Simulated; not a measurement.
The 3-layer graphene (ABC) between two gates. The cell holds 6 atoms: 6 C. Cell: a = 2.465 Å, b = 2.465 Å, c = 43.480 Å, α = 90.0°, β = 90.0°, γ = 120.0°. Regions: layer 1: graphene, 2 atoms (2 C); layer 2: graphene, 2 atoms (2 C); layer 3: graphene, 2 atoms (2 C). Vacuum lies along c. The calculation used plane-wave DFT, PBE-D3(BJ), built-in PAW (and 1 further level or step), with cutoff 420 eV, 114×114×1 k-mesh, Fermi-Dirac occupations, smearing width 0.02585 eV, 3 layers, stack 3-layer graphene (ABC), gates two, alike, added electrons 0, PAW set soft 2, distance from the layer to a gate 4.5 Å in one of its runs. The gap with uncharged gates is none, the gate voltage at 11×10¹³ holes per cm² is -4.07 V and the gate voltage at 6×10¹³ electrons per cm² is +2.34 V. The total capacitance near 9×10¹³ holes per cm² are 4.61 µF/cm². It took 11 runs, 41 min in all on 4 threads of Arm Neoverse V2, shared host (the runs of this entry). Putting 11×10¹³ holes per cm² on the layer takes -4.07 V on the gates; how far the Fermi level moves against the bands is taken for single layers without spin and with an even electron count alone. Plates 4.5 Å apart on both sides would give 3.94 µF/cm² in vacuum; the computed total runs from 3.6 to 4.61 µF/cm². A value over that of the plates means that the screening charge has its centre outside the outer atoms; a low density of states works the other way. The program's warnings: xc potential rough in thin density.

[Hosts, paths, dates, database ids (printed as entryN), source tags and the programs' standing remarks are cut or masked in the printed files.]

[Maps of the electrostatic potential energy from the program leave out the sawtooth potential of an applied field or a dipole correction, so their vacuum need not be flat; planar profiles and work functions include it.]
